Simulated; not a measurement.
### Ti2CS2 MXene monolayer in a perpendicular field

The cell holds 5 atoms: 2 S, 2 Ti and 1 C. Its edges and angles: a = 3.161 Å, b = 3.161 Å, c = 23.515 Å, α = 90.0°, β = 90.0°, γ = 120.0°. Vacuum lies along c.

| Item | Value |
| --- | --- |
| method | plane-wave DFT, PBE-D3(BJ), built-in PAW (and 1 further level or step) |
| program | unnamed code |
| settings of one run | cutoff 420 eV, 18×18×1 k-mesh, smearing width 0.02585 eV, 1 layers, stack Ti2CS2 MXene monolayer, PAW set soft 2 |
| cost | 4 runs, 2.7 min in all on 2 threads of Arm Neoverse V1, shared host (the runs of this entry) |
| notes | The program’s warnings: xc potential rough in thin density. The first relaxation ran with spin and lost its moment, and the later runs have none; other magnetic states were not tried. The MXene’s terminations sit over the metal atoms of its far layer; the site over carbon or nitrogen, which some compounds prefer, was not run. |
| gap without field | none |
| work function, upper face | 6.09 eV |
| equivalent conductor thickness, atoms held | 7.50 Å |

The induced dipole equals that of a perfect conductor 7.50 Å thick, while the outer atoms lie 5.51 Å apart. There is no gap over 0.03 eV, with or without the field.

**IrCl3 monolayer in a perpendicular field**

The cell holds 8 atoms: 6 Cl and 2 Ir. Its edges and angles: a = 6.065 Å, b = 6.065 Å, c = 20.598 Å, α = 90.0°, β = 90.0°, γ = 120.0°. Vacuum lies along c.

| Item | Value |
| --- | --- |
| method | plane-wave DFT, PBE-D3(BJ), built-in PAW (and 1 further level or step) |
| program | unnamed code |
| settings of one run | cutoff 420 eV, 12×12×1 k-mesh, smearing width 0.02585 eV, 1 layers, stack IrCl3 monolayer, PAW set soft 2 |
| cost | 4 runs, 4.8 min in all on 2 threads of Arm Neoverse V1, shared host (the runs of this entry) |
| notes | The program’s warnings: xc potential rough in thin density. Semilocal functionals give gaps that are too small, and excitons are not included. Spin-orbit coupling is left out, which matters for the bands of elements this heavy. |
| gap without field | 2.07 eV |
| ionisation energy, upper face | 6.14 eV |
| electron affinity, upper face | 4.07 eV |
| equivalent conductor thickness, atoms held | 4.05 Å |

The induced dipole equals that of a perfect conductor 4.05 Å thick, while the outer atoms lie 2.60 Å apart; an out-of-plane ε follows only once a thickness t is chosen, by 1 − 1/ε = 4.05 Å / t. The gap stays within 0.01 eV of 2.07 eV over the fields run, up to 0.1 V/Å in size.

[Hosts, paths, dates, database ids (printed as entryN), source tags and the programs' standing remarks are cut or masked in the printed files.]

[Maps of the electrostatic potential energy from the program leave out the sawtooth potential of an applied field or a dipole correction, so their vacuum need not be flat; planar profiles and work functions include it.]
